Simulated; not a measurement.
# The valence band of CsPbBr3 as photoemission sees it

What would valence photoemission of CsPbBr3 look like, and what sets its shape?

Main program and level: unnamed code; DFT, PBE, plane-wave PAW, default files, scalar-relativistic, in the first sound run; inputs show where later runs differ.

### Step 1. The starting structure

Symmetry: Pm-3m, No. 221, cubic system. The conventional cell has a = 5.870 Å, b = 5.870 Å, c = 5.870 Å, α = 90.00°, β = 90.00°, γ = 90.00°. Nearest to Pb lie 6 Br at 2.94 Å. Cs has 12 Br at 4.15 Å nearest. Br has 2 Pb at 2.94 Å and 4 Cs at 4.15 Å nearest. Farther neighbours and most contacts between anions are not listed.

### Step 2. Self-consistent run, DOS and bands

First the ground state, then the DOS by atom and shell, which the cross sections turn into spectra. The DOS is taken on a denser mesh than the density.

Input file input.yaml:

```yaml
crystal:
  lattice:
    - [5.87, 0.0, 0.0]
    - [0.0, 5.87, 0.0]
    - [0.0, 0.0, 5.87]
  atoms:
    - { symbol: Pb, position: [0.5, 0.5, 0.5] }
    - { symbol: Cs, position: [0.0, 0.0, 0.0] }
    - { symbol: Br, position: [0.5, 0.5, 0.0] }
    - { symbol: Br, position: [0.5, 0.0, 0.5] }
    - { symbol: Br, position: [0.0, 0.5, 0.5] }
kpoints:
  mp_grid: { grid: [4, 4, 4] }
  band_path:
    path:
      - [[0.0, 0.0, 0.0], [0.0, 0.5, 0.0], [0.5, 0.5, 0.0], [0.0, 0.0, 0.0], [0.5, 0.5, 0.5], [0.0, 0.5, 0.0]]
      - [[0.5, 0.5, 0.5], [0.5, 0.5, 0.0]]
    npoints: 15
scf:
  occupations: { method: fermi_dirac, width: 0.02 }
  n_extra_bands: 14
hamiltonian:
  xc: pbe
  pseudopotentials: { kind: paw }
output:
  forces: true
  stress: true
  dos:
    projected: true
    de: 0.05
    e_range: [-30, 12]
    nscf_kmesh: { grid: [8, 8, 8] }
  fatbands: true
  write_density: true
  write_potential: true
  elf: true
  volumetric_format: npy
```

On the command line:

```bash
$ dft run input.yaml --threads 2 --pin off --max-ram 4096MiB --backend cpu --events-out ev --progress --plain --runs-dir out
```

Numbers of over 12 decimals in the logs are rounded to 6 here.

Log:

```text
scf.n_extra_bands = 14 over 22 filled bands (N_el = 44.0): the run solves 36 bands
Engine: dft, aarch64-unknown-linux-gnu
Pseudopotentials: kind: paw
Pseudopotential: Pb, paw, valence charge 14, recommended cutoff 420 eV (normal), Pb.paw
Pseudopotential: Cs, paw, valence charge 9, recommended cutoff 420 eV (normal), Cs.paw
Pseudopotential: Br, paw, valence charge 7, recommended cutoff 420 eV (normal), Br.paw
Functional definition: PBE
  parameter kappa = 0.804
  parameter beta = 0.066725
  exchange = pbe_x(kappa = kappa, mu = beta*pi^2/3)
  correlation = pbe_c(beta = beta)
Crystal: 5 atoms, lattice volume = 202.262 Å³
Basis set: ecut = 420 eV, 3911 PW (Γ), exchange–correlation on 80×80×80 points (8 copies of the dense FFT grid, shifted against one another)
Bands: 36, of which v1, the nominal top of the filled ones, is band 22 counted from 1 (21 counted from 0)
Symmetry: 48 space group operations
Space group: Pm-3m (ITA 221), of the structure as read, at distance tolerance 5.9e-5 Å
k-points: 10 of 64
Non-local potential: Pb, projectors of the file, l = 0: 2, l = 1: 2, l = 2: 2, l = 3: 2
Non-local potential: Cs, projectors of the file, l = 0: 3, l = 1: 2, l = 2: 2, l = 3: 2
Non-local potential: Br, projectors of the file, l = 0: 2, l = 1: 2, l = 2: 2
PAW form: soft (Blöchl's): semilocal exchange-correlation on the pseudo side does not see the compensation charge
PAW one-centre angular grid: Pb, 590 points (default); XC on 64 Gauss nodes
PAW one-centre angular grid: Cs, 194 points (default); XC on 64 Gauss nodes
PAW one-centre angular grid: Br, 110 points (default); XC on 64 Gauss nodes
Initial density: superposition of atomic densities (neutral atoms: chi_scale 0, normalization atom), corrected by the library's trained network
Initial wavefunctions: pseudopotential atomic-orbital guess
Functional: x = pbe(κ = 0.804, μ = 0.219515), c = pbe(β = 0.066725)
SCF iter   1: F=—  HF=-25933.184906 eV  |F-HF|=—  |Δ(HF+E_count)|=         —  Δρ=6.76e-4  dr2=1.45e-3  ethr=1.77e-3  ⟨swp⟩=7.7  Hψ=2046  notcnv=0  defer=15
preconditioner: auto → Resta (q_TF=auto, 2.116 Å⁻¹)  ε∞=2.4  [insulator: Δε(μ)=1.535 eV  Ē_g=14.548 eV  σ=0.020 eV  W_gap=1.00  n_scr=26 (ndim 8)  ℏωp=16.9 eV  f_vac=0.046  D(μ)=0.00/eV (n_scr^D=0)  ε∞_Penn≈2.4]
SCF iter   2: F=—  HF=-25933.184489 eV  |F-HF|=—  |Δ(HF+E_count)|=   4.17e-4  Δρ=3.03e-4  dr2=1.53e-4  ethr=3.29e-6  ⟨swp⟩=3.1  Hψ=847  notcnv=0  defer=61
SCF iter   3: F=—  HF=-25933.184554 eV  |F-HF|=—  |Δ(HF+E_count)|=   6.47e-5  Δρ=1.27e-4  dr2=2.16e-5  ethr=3.48e-7  ⟨swp⟩=2.0  Hψ=484  notcnv=0  defer=61
SCF iter   4: F=—  HF=-25933.184605 eV  |F-HF|=—  |Δ(HF+E_count)|=   5.13e-5  Δρ=2.83e-5  dr2=1.23e-6  ethr=4.90e-8  ⟨swp⟩=2.3  Hψ=458  notcnv=0  defer=61
iter 5 did not close the SCF: its close was put off for the readings that it lacked (scf_convergence_deferred on its scf_iter line)
SCF iter   5: F=-25933.184610 eV  HF=-25933.184610 eV  |F-HF|=2.47e-7  |Δ(HF+E_count)|=   4.68e-6  Δρ=5.53e-6  dr2=6.91e-8  ethr=2.81e-9  ⟨swp⟩=2.0  Hψ=498  notcnv=0  defer=61
SCF iter   6: F=-25933.184610 eV  HF=-25933.184610 eV  |F-HF|=4.53e-9  |Δ(HF+E_count)|=   2.81e-7  Δρ=8.48e-7  dr2=1.48e-9  ethr=1.57e-10  ⟨swp⟩=14.7  Hψ=3009  notcnv=0
SCF 1 converged in 6 iterations: F = -25933.184610 eV  dr2 = 1.48e-9
  greatest PAW one-centre occupation: 0.982 electrons in one spin orbital (limit 2), on the Pb atom at site 0 (counted from 0), in its partial waves of l = 2
NSCF: frozen V_eff on 92 k-points
NSCF: frozen V_eff on 35 k-points
SCF converged after 6 iterations
Free energy (F): -25933.184610 eV
Harris-Foulkes:  -25933.184610 eV  (|F-HF|=4.53e-9)
Internal energy: -25933.184610 eV  (E = F + TS)
E sigma→0 (E₀):  -25933.184610 eV
Fermi energy:    4.597145 eV
--- Per-component energies (eV) ---
  E_band       = -240.183158
  E_kinetic    = 830.306139
  E_local      = -2659.732662  (includes V_loc(G=0)·N_el)
  E_nonlocal   = 591.208088
  E_hartree    = 977.173803
  E_xc         = -1190.066342
  E_vxc        = -571.117499  (∫ρ·V_xc dr)
  E_paw        = -22209.328012  (= ΣΔE_a)
  E_vpaw       = -385.195140  (= ΣTr[D̂ρ^β])
  E_aug_tail   = 0.000048  (compensation charges beyond the density's cutoff)
  E_ewald      = -2272.745672
  E_smearing   = -0.000000  (= −TS)
  E_closure    = 0.000000  (closes the sum)
  Σ components = -25933.184610   (vs F -25933.184610, Δ=0.00e0)
--- Forces (eV/Å), atoms counted from 1 ---
  atom   1  Pb    -0.00000000     0.00000000    -0.00000000
  atom   2  Cs     0.00000000     0.00000000     0.00000000
  atom   3  Br     0.00000000     0.00000000     0.00000000
  atom   4  Br     0.00000000    -0.00000000     0.00000000
  atom   5  Br     0.00000000     0.00000000     0.00000000
  max |Σ_I F_I| component: 1.35e-29 eV/Å
--- Stress (GPa, compression-positive) ---
        1.559340       0.000000       0.000000
        0.000000       1.559340      -0.000000
        0.000000      -0.000000       1.559340
  P = ⅓ Tr σ = 1.5593 GPa (15.593 kbar)
--- Band table (eV; the first three rows and the last of 10) ---
  k-point 0: bands = [... 18 lower, 1.6562, 1.7758, 1.7758, 1.7758, 6.8312, 7.9185, 7.9185, 8.6735, ... 10 higher]
  k-point 1: bands = [... 18 lower, 1.5899, 1.7160, 1.7160, 1.8054, 7.3999, 8.1353, 8.3164, 8.3626, ... 10 higher]
  k-point 2: bands = [... 18 lower, 1.5267, 1.6671, 1.6671, 2.3987, 6.4106, 8.2742, 8.8893, 8.9395, ... 10 higher]
  k-point 9: bands = [... 18 lower, 2.1449, 2.1449, 2.1449, 3.8470, 5.3693, 5.3693, 5.3693, 8.3238, ... 10 higher]
```

It took 18 s on 2 threads of Arm Neoverse V2, shared host; peak memory 0.62 GiB; 35 s of CPU time.

Reading the cycles: dr2 is the Hartree energy of the density residual (eV), the measure of convergence; HF is the Harris–Foulkes estimate of the energy, which meets the free energy F at convergence.

Numbers from this step:

| Property | Result |
| --- | --- |
| free energy | -25933.1846 eV |
| Fermi energy | 4.597 eV |
| symmetry operations | 48 |
| pressure | 1.559 GPa |
| gap on the k-mesh | 1.522 eV |
| zero of energy | valence-band maximum |
| share of occupied states in no projected shell | 0.0029 of the occupied states in the window |
| gap on the path | 1.522 eV |
| least direct gap on the path | 1.522 eV |
| valence top on path | 0 eV |

The electronic bands at the labelled points (eV, zero at the valence-band maximum; v1 is the highest filled band, c1 the lowest empty one):

```csv
point,v4,v3,v2,v1,c1,c2,c3,c4
Γ,-2.19,-2.07,-2.07,-2.07,2.98,4.07,4.07,4.83
0.53 of the way,-2.26,-2.14,-2.14,-2.02,3.61,4.15,4.50,4.57
X,-2.32,-2.18,-2.18,-1.45,2.56,4.43,5.04,5.09
0.47 of the way,-2.28,-2.20,-1.95,-1.30,2.34,3.95,4.83,5.05
M,-2.41,-2.30,-1.71,-0.71,2.08,2.08,4.86,5.14
0.47 of the way,-2.24,-2.18,-1.94,-1.90,3.74,3.77,4.29,4.86
Γ,-2.19,-2.07,-2.07,-2.07,2.98,4.07,4.07,4.83
0.47 of the way,-2.06,-1.99,-1.99,-1.99,3.77,3.87,3.87,4.50
R,-1.70,-1.70,-1.70,0.00,1.52,1.52,1.52,4.48
0.47 of the way,-2.01,-1.96,-1.85,-1.10,2.01,3.28,3.38,4.80
X,-2.32,-2.18,-2.18,-1.45,2.56,4.43,5.04,5.09
jump to R,-1.70,-1.70,-1.70,0.00,1.52,1.52,1.52,4.48
0.47 of the way,-1.94,-1.94,-1.71,-0.54,1.78,1.78,3.13,4.86
M,-2.41,-2.30,-1.71,-0.71,2.08,2.08,4.86,5.14
```

Of the projections kept (Pb s, Pb p, Cs s, Cs p, Br s, Br p, not projected), the largest for each band there; the rest of the weight can lie on other orbitals:

```csv
point,v4,v3,v2,v1,c1,c2,c3,c4
Γ,Br p 1.00,Br p 0.99,Br p 0.99,Br p 0.99,Cs s 0.80,not projected 1.00,not projected 1.00,not projected 1.00
X,Br p 0.99,Br p 0.99,Br p 0.99,Br p 0.82,Pb p 0.79,Cs s 0.72,not projected 1.00,not projected 0.99
M,Br p 0.99,Br p 0.98,Br p 1.00,Br p 0.74,Pb p 0.76,Pb p 0.76,Pb p 0.65,not projected 1.00
Γ,Br p 1.00,Br p 0.99,Br p 0.99,Br p 0.99,Cs s 0.80,not projected 1.00,not projected 1.00,not projected 1.00
R,Br p 1.00,Br p 1.00,Br p 1.00,Br p 0.69,Pb p 0.85,Pb p 0.85,Pb p 0.85,Cs s 0.83
X,Br p 0.99,Br p 0.99,Br p 0.99,Br p 0.82,Pb p 0.79,Cs s 0.72,not projected 1.00,not projected 0.99
```

The DOS has structure finer than the step of the table below, so its rows give means over 1 eV, whole bins alone (the curve runs from -23.0 to 7.52 eV). Peaks (eV: height): total -21.5: 20, -16.8: 64.5, -8.3: 58.9, -2.2: 18.8; Br 4p -3.0: 7.51, -2.4: 11.4, -2.2: 18.3; Cs 5p -8.3: 56.9; Pb 6s -14.7: 0.343, -8.4: 1.68, -8.2: 1.45, -1.5: 0.322; Pb 6p -4.1: 1.37, 2.5: 1.66, 4.7: 1.49, 5.0: 1.91.

* holds the states left over by the projection beside any projected weight of its own. DOS against E, zero at the valence-band maximum; means over each step; 7 of 10 lines; values in states/eV/cell:

```csv
E (eV),total,Br 4p,Cs 5p,Pb 6s,Pb 6p,Br 4s,Cs 6p*
-22,0.754,9.1e-4,0,4.5e-6,0.00117,2.2e-5,0
-21,1.25,0.00150,0,7.5e-6,0.00193,3.6e-5,0
-20,0,0,0,0,0,0,0
-19,0,0,0,0,0,0,0
-18,0,0,0,0,0,0,0
-17,10.00,0.0256,0,6.8e-4,0.00376,0.117,0
-16,0,0,0,0,0,0,0
-15,1.91,0.00804,0.00149,0.0836,0.0941,1.63,0
-14,4.09,0.00379,8.3e-4,0.0163,0.247,3.69,0
-13,0,0,0,0,0,0,0
-12,0,0,0,0,0,0,0
-11,0,0,0,0,0,0,0
-10,0,0,0,0,0,0,0
-9,0.348,0.0945,0.00752,0.236,0.00243,0.00743,6.8e-4
-8,7.53,0.354,5.94,1.12,0.0243,0.0903,0.00459
-7,0.118,0.0110,1.0e-4,0.0951,0.00137,0.00966,3.7e-4
-6,0,0,0,0,0,0,0
-5,0,0,0,0,0,0,0
-4,2.70,1.94,0,0.0216,0.687,0.0199,0.0233
-3,5.08,4.47,0,0.0417,0.322,0.0506,0.0587
-2,9.16,8.85,0,0.112,0.0890,0.0105,0.0750
-1,1.03,0.727,0,0.208,0.0663,0.0100,0.0105
0,0.0275,0.0174,0,0.00749,0.00204,3.2e-4,2.2e-4
1,5.1e-4,0,0,0,4.3e-4,5.7e-5,1.9e-5
2,1.10,0.0982,0,0.00427,0.841,0.0992,0.0537
3,1.74,0.253,0,0.0200,1.10,0.127,0.100
4,2.38,0.332,0,0.0148,0.930,0.0853,0.551
5,7.15,0.478,0,0.00715,1.03,0.0229,4.83
6,5.92,0.146,0,0.00185,0.267,0.00550,5.34
7,3.86,0.0421,0,0.00170,0.0651,0.00424,3.67
```

Simulated valence spectra by photon energy, shown to 13 eV, since a deeper line would dwarf them at some energies; the 100 % can be that line's tail at the edge; this run's widths, added to any smearing of the DOS itself: Gaussian 0.2 eV, Lorentzian 0.2 eV. The intensity by binding energy, zero at the valence-band maximum; values in % of the maximum within 13 eV:

```csv
binding energy (eV),21.2 eV,150 eV,1486.7 eV,2150 eV,9251.7 eV
-1.0,0.419,0.489,0.308,0.272,0.168
-0.5,0.604,0.685,0.430,0.377,0.231
0.0,1.02,1.13,0.704,0.618,0.393
0.5,2.74,3.04,1.91,1.69,1.26
1.0,8.56,9.43,5.91,5.24,3.97
1.5,20.3,21.3,13.2,11.4,6.99
2.0,85.9,86.0,52.4,44.4,20.7
2.5,70.5,70.8,43.1,36.5,17.0
3.0,42.8,44.1,26.8,23.0,12.0
3.5,20.1,20.6,12.8,11.2,6.95
4.0,23.7,23.1,14.7,13.0,8.45
4.5,5.61,5.59,3.59,3.17,2.07
5.0,1.30,1.53,1.01,0.911,0.633
5.5,0.703,1.03,0.715,0.660,0.513
6.0,0.463,0.910,0.681,0.646,0.566
6.5,0.335,1.03,0.828,0.806,0.794
7.0,0.275,1.78,1.48,1.48,1.75
7.5,-,5.92,4.75,4.84,6.76
8.0,-,26.5,25.1,25.2,29.0
8.5,-,42.4,43.7,43.7,45.3
9.0,-,4.39,4.07,4.07,4.56
9.5,-,1.53,1.37,1.37,1.41
10.0,-,1.00,0.824,0.824,0.827
10.5,-,0.856,0.639,0.641,0.631
11.0,-,0.856,0.585,0.589,0.577
11.5,-,0.961,0.607,0.614,0.605
12.0,-,1.20,0.702,0.712,0.717
12.5,-,1.67,0.909,0.926,0.966
```

Maxima picked by a test of local sharpness, so broad peaks and shoulders can be missing; peaks within 0.45 eV of a curve's cut are left out. Valence peaks, by row:

```csv
photon energy (eV),binding energy (eV),height (% of the maximum within 13 eV),main shell,its share (%)
21.2,4.1,24.83,Br 4p,89.68
21.2,2.15,100,Br 4p,99.61
150,21.5,82.34,Cs 5s,99.38
150,16.8,488.4,Pb 5d,98.78
150,14.35,166.3,Br 4s,96.02
150,8.3,93.89,Cs 5p,88.66
150,4.05,24.1,Br 4p,91.81
150,2.15,100,Br 4p,98.87
1487,21.5,37.98,Cs 5s,99.01
1487,16.8,400,Pb 5d,99.39
1487,14.35,67.36,Br 4s,91.52
1487,8.3,100,Cs 5p,93.07
1487,4.05,15.36,Br 4p,87.42
1487,2.15,60.84,Br 4p,98.62
2150,21.5,39.64,Cs 5s,99.04
2150,16.8,415.1,Pb 5d,99.42
2150,14.35,68.47,Br 4s,91.17
2150,8.3,100,Cs 5p,93
2150,4.05,13.52,Br 4p,83.72
2150,2.15,51.51,Br 4p,98.23
9252,21.5,69.93,Cs 5s,99.58
9252,16.8,278.5,Pb 5d,98.88
9252,14.35,91.75,Br 4s,93.75
9252,8.3,100,Cs 5p,88.64
9252,4.05,8.827,Br 4p,56.32
9252,2.15,23.69,Br 4p,93.78
```

Shapes are the site's partial DOS without matrix elements, which overweights lines from ligand s bands. Intensity against emission energy less the core level's binding energy, zero at the valence-band maximum; read off at these points; values in % of the unpolarised maximum:

```csv
emission energy less the core level's binding energy (eV),Br K-beta valence,Br L3-N1
-22.50,0.537,0.559
-22.00,0.571,0.637
-21.50,0.606,0.732
-21.00,0.639,0.850
-20.50,0.675,0.999
-20.00,0.716,1.19
-19.50,0.765,1.45
-19.00,0.825,1.81
-18.50,0.898,2.35
-18.00,0.989,3.22
-17.50,1.10,4.83
-17.00,1.21,7.37
-16.50,1.28,9.56
-16.00,1.34,14.0
-15.50,1.41,26.7
-15.00,1.51,59.2
-14.50,1.63,97.9
-14.38,1.65,99.8
-14.00,1.75,77.4
-13.50,1.89,35.9
-13.00,2.06,16.9
-12.50,2.28,9.48
-12.00,2.56,6.03
-11.50,2.91,4.19
-11.00,3.35,3.10
-10.50,3.94,2.42
-10.00,4.74,2.00
-9.50,5.83,1.81
-9.00,7.20,1.93
-8.50,8.61,2.42
-8.00,9.67,2.64
-7.50,10.5,2.08
-7.00,11.6,1.37
-6.50,13.7,0.947
-6.00,17.0,0.754
-5.50,22.4,0.670
-5.00,30.6,0.667
-4.50,42.2,0.790
-4.00,56.6,1.07
-3.50,72.9,1.38
-3.00,89.2,1.44
-2.50,99.4,1.11
-2.38,100.0,1.03
-2.00,95.6,0.817
-1.50,78.3,0.665
-1.00,57.5,0.546
-0.50,40.5,0.404
0.00,28.6,0.298
0.50,20.7,0.240
1.00,15.5,0.207
```

Sums over each group's atoms; left-over states aren't shared out by site. Site centres, by row:

```csv
group,element,shell,occupied states,centre of occupied part (eV),centre up to the window's top (eV)
Pb1,Pb,6s,1.942,-7.154,-6.881
Pb1,Pb,6p,1.543,-6.019,1.151
Pb1,Pb,5d,9.997,-16.73,-16.73
Cs2,Cs,5s,1.993,-21.5,-21.5
Cs2,Cs,6s,0.2515,-7.53,3.068
Cs2,Cs,5p,5.947,-8.301,-8.301
Br3,Br,4s,5.64,-14.15,-13.15
Br3,Br,4p,16.51,-2.703,-2.171
```

Valence density in the ac plane at fractional y = 0.500, with atoms of Pb and Br within 0.2 Å of it. It is the smooth field of the valence electrons, not physical close to the nuclei.

Values in units of 1e0 e/Å³, 16 rows by 16 columns, each cell a mean:
```
0.0 0.0 0.0 0.0 0.2 0.5 1.1 0.8 0.6 1.1 0.8 0.3 0.1 0.0 0.0 0.0
0.0 0.0 0.0 0.0 0.1 0.3 0.7 1.0 1.1 0.9 0.5 0.2 0.1 0.0 0.0 0.0
0.0 0.0 0.0 0.0 0.1 0.2 0.3 0.5 0.6 0.5 0.2 0.1 0.0 0.0 0.0 0.0
0.1 0.1 0.1 0.0 0.0 0.1 0.2 0.3 0.3 0.2 0.1 0.1 0.0 0.0 0.1 0.1
0.3 0.3 0.1 0.1 0.1 0.1 0.2 0.3 0.4 0.3 0.1 0.1 0.1 0.1 0.2 0.3
0.9 0.7 0.4 0.2 0.1 0.2 0.6 1.3 1.5 0.9 0.4 0.1 0.1 0.2 0.5 0.8
1.0 1.1 0.7 0.3 0.2 0.5 1.7 4.0 4.9 2.9 0.9 0.3 0.2 0.5 0.9 1.1
0.2 0.9 0.9 0.4 0.3 0.7 2.8 7.1 9.0 4.9 1.5 0.4 0.3 0.6 1.1 0.6
0.6 1.0 0.8 0.4 0.2 0.6 2.3 5.7 7.1 4.0 1.3 0.3 0.3 0.5 1.0 0.8
1.1 0.9 0.5 0.2 0.2 0.3 1.0 2.3 2.8 1.7 0.6 0.2 0.2 0.3 0.7 1.1
0.6 0.4 0.2 0.1 0.1 0.1 0.3 0.6 0.7 0.5 0.2 0.1 0.1 0.2 0.3 0.5
0.2 0.1 0.1 0.1 0.0 0.1 0.2 0.2 0.3 0.2 0.1 0.1 0.0 0.1 0.1 0.2
0.1 0.0 0.0 0.0 0.1 0.1 0.2 0.4 0.4 0.3 0.2 0.1 0.0 0.0 0.0 0.0
0.0 0.0 0.0 0.0 0.1 0.2 0.5 0.8 0.9 0.7 0.4 0.1 0.1 0.0 0.0 0.0
0.0 0.0 0.0 0.0 0.1 0.4 0.9 1.0 0.9 1.1 0.7 0.3 0.1 0.0 0.0 0.0
0.0 0.0 0.0 0.1 0.2 0.6 1.1 0.6 0.2 1.0 0.9 0.3 0.1 0.0 0.0 0.0
```
Columns run along a (5.9 Å), rows up along c (5.9 Å). Atoms in or near the plane, at fractional coordinates: Pb at (0.50, 0.50), Br at (0.50, 0.00), Br at (0.00, 0.50).

Electrostatic potential energy in the ac plane at fractional y = 0.500, with atoms of Pb and Br within 0.2 Å of it. With pseudopotentials it is smooth inside the atoms' cores, unlike the true potential.

Ten even steps from '0' (-68 eV) to '9' (8 eV), each cell a mean:
```
9999984001699999
9999997435899999
9999999888999999
9999999999999999
9999999888999999
6799987556899986
0379974444689851
0069974564589830
0169974454589840
3589986444799974
8999998777899998
9999999999999999
9999999999999999
9999998667999999
9999995103799999
9999983000699999
```
Columns run along a (5.9 Å; values clipped at the 3rd and 97th percentile), rows up along c (5.9 Å). Atoms in or near the plane, at fractional coordinates: Pb at (0.50, 0.50), Br at (0.50, 0.00), Br at (0.00, 0.50).

ELF in the ac plane at fractional y = 0.500, with atoms of Pb and Br within 0.2 Å of it. It is the smooth field of the valence electrons, not physical close to the nuclei.

Ten even steps from '_' (0.00) to '@' (0.87), each cell a mean:
```
______==%%@@@@::__++@@@@**::____
______::**%%@@%%##@@@@%%==______
::..____::++##%%%%%%##==..____::
##++::____..----==--::..__..==**
@@%%**::__..::----::::....==%%@@
@@@@%%==..::========--::::##@@@@
==##@@**::--==::..--==::--%%@@++
__--@@**::==--____..==--==%%##__
__++@@**::==--____::==----%%%%::
%%@@@@++::--==----====::--##@@@@
@@@@##--..::--====--::....++%%@@
%%##==..__..::::::::..____::**%%
==--..__..--++******==::____::==
..____..==##@@@@@@@@%%**::______
______--##@@@@++--##@@%%++..____
____..==%%@@%%____==@@@@##::____
```
Columns run along a (5.9 Å), rows up along c (5.9 Å). Atoms in or near the plane, at fractional coordinates: Pb at (0.50, 0.50), Br at (0.50, 0.00), Br at (0.00, 0.50).

The spectra weight each projected shell by its atomic cross section (Dirac–Hartree–Slater) and angular factor, for linear light with the analyser at 30° from the polarisation. Broadening, on top of any smearing of the DOS itself: a Gaussian of 0.2 eV and a Lorentzian of 0.2 eV plus 0 times the binding energy (full widths), Fermi edge at 20 K. Curves are cut 10 eV under the photon energy, above any shell that the free atom's threshold puts out of reach, or at the lower edge of the window: 7.3 eV at 21.2 eV, 23 eV at 150 eV, 23 eV at 1486.7 eV, 23 eV at 2150 eV and 23 eV at 9251.7 eV. A star in tables and legends marks shells that hold the states left over by the projection (0.3 % of the filled ones), a stand-in for orbitals that the files don't project on. Dipole terms alone, which is rough above 3 keV; no background, satellites or final-state effects.

[end of part 1 of 4]

[Logs are printed without paths, hosts, clocks, repeated set-up lines and the standing remarks that a program may print on its own settings, such as how far it seeks lower states.]

[Hosts, paths, dates, database ids (printed as entryN), source tags and the programs' standing remarks are cut or masked in the printed files.]

[Maps of the electrostatic potential energy from the program leave out the sawtooth potential of an applied field or a dipole correction, so their vacuum need not be flat; work functions include it.]

[Peak lists hold at most the 14 tallest peaks of each spectrum; further lines can be left out.]
